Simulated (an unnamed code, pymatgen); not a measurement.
# Be₂BiAs₂: calculated diffraction lines

Space group I4/mmm (no. 139), a = 3.6145 Å, c = 13.3251 Å.

```csv
site,atom,x,y,z
2a,Bi,0,0,0
4e,As,1/2,1/2,0.1435
4d,Be,0,1/2,1/4
```

A made-up structure: cell and coordinates come from a PBEsol relaxation of a made-up starting structure.

Predict the lines for Cu Kα (mean) X-rays, λ = 1.54184 Å, 0° to 90° (the 25 strongest lines), with no thermal factor.

| 2θ (°) | d (Å) | I | hkl |
| --- | --- | --- | --- |
| 13.289 | 6.6626 | 36.6 | 002 |
| 25.535 | 3.4884 | 17.1 | 101 |
| 31.922 | 2.8035 | 100.0 | 103 |
| 35.111 | 2.5558 | 39.4 | 110 |
| 37.697 | 2.3863 | 18.0 | 112 |
| 40.624 | 2.2209 | 9.4 | 006 |
| 42.127 | 2.1450 | 22.4 | 105 |
| 50.500 | 1.8072 | 16.1 | 200 |
| 52.461 | 1.7442 | 5.5 | 202 |
| 54.757 | 1.6764 | 18.5 | 116 |
| 55.141 | 1.6656 | 4.3 | 008 |
| 57.425 | 1.6047 | 4.2 | 211 |
| 60.998 | 1.5190 | 31.8 | 213 |
| 66.729 | 1.4018 | 8.9 | 206 |
| 67.070 | 1.3955 | 8.4 | 118 |
| 67.807 | 1.3821 | 11.3 | 215 |
| 68.483 | 1.3701 | 5.8 | 109 |
| 74.208 | 1.2779 | 5.2 | 220 |
| 78.016 | 1.2248 | 6.5 | 208 |
| 83.055 | 1.1628 | 6.9 | 303 |
| 84.318 | 1.1486 | 6.5 | 1 0 11 |
| 84.826 | 1.1430 | 6.7 | 310 |
| 86.364 | 1.1265 | 3.8 | 312 |
| 88.215 | 1.1076 | 4.4 | 226 |
| 89.837 | 1.0918 | 6.2 | 219 |

The strongest lines are 103 at 31.92°, 110 at 35.11° and 002 at 13.29°. These are simulated lines (pymatgen; kinematic powder X-ray diffraction, neutral independent atoms without anomalous dispersion, Lorentz-polarisation factor of an unpolarised beam without monochromator).

Intensity goes as |F|² × multiplicity × Lorentz-polarisation factor, with F = Σ f exp(−B s²) × Σ exp 2πi(hx + ky + lz) over the elements, s = sin θ/λ (f in electrons):

| hkl | s (Å⁻¹) | Bi: f·T × phase sum | As: f·T × phase sum | Be: f·T × phase sum | abs F | m | LP | I |
| --- | --- | --- | --- | --- | --- | --- | --- | --- |
| 103 | 0.178 | 72.02 × (2.00) | 27.12 × (3.62) | 2.21 × (0.00) | 242.3 | 8 | 23.7 | 100.0 |
| 211 | 0.312 | 61.50 × (2.00) | 22.32 × (-2.48) | 1.66 × (0.00) | 67.6 | 16 | 6.4 | 4.2 |
| 105 | 0.233 | 67.55 × (2.00) | 25.00 × (0.81) | 1.89 × (0.00) | 155.4 | 8 | 12.9 | 22.4 |

For 103, |F| is 93 % of what all atoms in phase would give; for 211 it is 31 %.

Predict the lines for neutrons of λ = 1.594 Å, 5° to 115° (lines of intensity 0.1 or more), with no thermal factor.

```
 2θ (°)   d (Å)      I     hkl
 13.741  6.6626   32.2     002
 27.684  3.3313   12.3     004
 33.032  2.8035   97.2     103
 36.340  2.5558    3.6     110
 39.023  2.3863   76.1     112
 43.624  2.1450   17.6     105
 46.288  2.0278   44.9     114
 52.336  1.8072   71.6     200
 54.379  1.7442    9.8     202
 56.484  1.6843    1.9     107
 56.774  1.6764   96.0     116
 57.174  1.6656   22.9     008
 60.228  1.5885   12.6     204
 63.295  1.5190   64.3     213
 69.301  1.4018    0.1     206
 70.432  1.3821   16.6     215
 71.143  1.3701    9.3     109
 73.471  1.3325    5.7  0 0 10
 77.169  1.2779   41.1     220
 78.846  1.2550    5.9     222
 80.607  1.2321    2.4     217
 81.192  1.2248   57.3     208
 83.823  1.1931    8.3     224
 84.835  1.1816    7.8  1 1 10
 86.535  1.1628   22.0     303
 87.879  1.1486   21.0  1 0 11
 88.419  1.1430    1.9     310
 90.059  1.1265   45.2     312
 91.737  1.1104    6.0  0 0 12
 93.098  1.0979    6.2     305
 93.770  1.0918   14.0     219
 94.985  1.0811   34.7     314
 95.996  1.0725   17.8  2 0 10
102.991  1.0185    4.2  1 1 12
103.048  1.0181    1.0     307
103.296  1.0163  100.0     316
103.641  1.0139   48.2     228
109.180  0.9779   39.1     323
110.607  0.9694   37.9  2 1 11
113.726  0.9518    0.4  0 0 14
114.789  0.9461   22.4  2 0 12
```

The strongest lines are 316 at 103.30°, 103 at 33.03° and 116 at 56.77°. These are simulated lines (pymatgen; kinematic powder neutron diffraction, constant wavelength, bound coherent scattering lengths of natural elements, Lorentz factor 1/(sin² θ cos θ), nuclear scattering alone).

Intensity goes as |F|² × multiplicity × Lorentz factor, with F = Σ b exp(−B s²) × Σ exp 2πi(hx + ky + lz) over the elements, s = sin θ/λ (b in fm):

| hkl | s (Å⁻¹) | Bi: b·T × phase sum | As: b·T × phase sum | Be: b·T × phase sum | abs F | m | L | I |
| --- | --- | --- | --- | --- | --- | --- | --- | --- |
| 316 | 0.492 | 8.53 × (2.00) | 6.58 × (2.57) | 7.79 × (4.00) | 65.1 | 16 | 2.6 | 100.0 |
| 008 | 0.300 | 8.53 × (2.00) | 6.58 × (2.39) | 7.79 × (4.00) | 64.0 | 2 | 5.0 | 22.9 |
| 213 | 0.329 | 8.53 × (2.00) | 6.58 × (3.62) | 7.79 × (0.00) | 40.9 | 16 | 4.3 | 64.3 |

For 316, |F| is 87 % of what all atoms in phase would give; for 213 it is 55 %.

Scattering powers: Bi Z = 83, b = 8.532 fm, As Z = 33, b = 6.58 fm and Be Z = 4, b = 7.79 fm.

What the underlying runs cost (Be2BiAs2), all on 4 threads of Arm Neoverse N1, shared host:

| program | run | level | atoms | k-mesh | cutoff | wall time |
| --- | --- | --- | --- | --- | --- | --- |
| pymatgen | X-ray powder pattern | – | – | – | – | 2 s |
| pymatgen | neutron powder pattern | – | – | – | – | 1.8 s |
| unnamed code | cell relaxation | PBEsol | 5 | 9×9×9 | 420 eV | 80 s |

[Logs are printed without paths, hosts, clocks, repeated set-up lines and the standing remarks that a program may print on its own settings, such as how far it seeks lower states.]

[A formula made up here can match a known compound.]
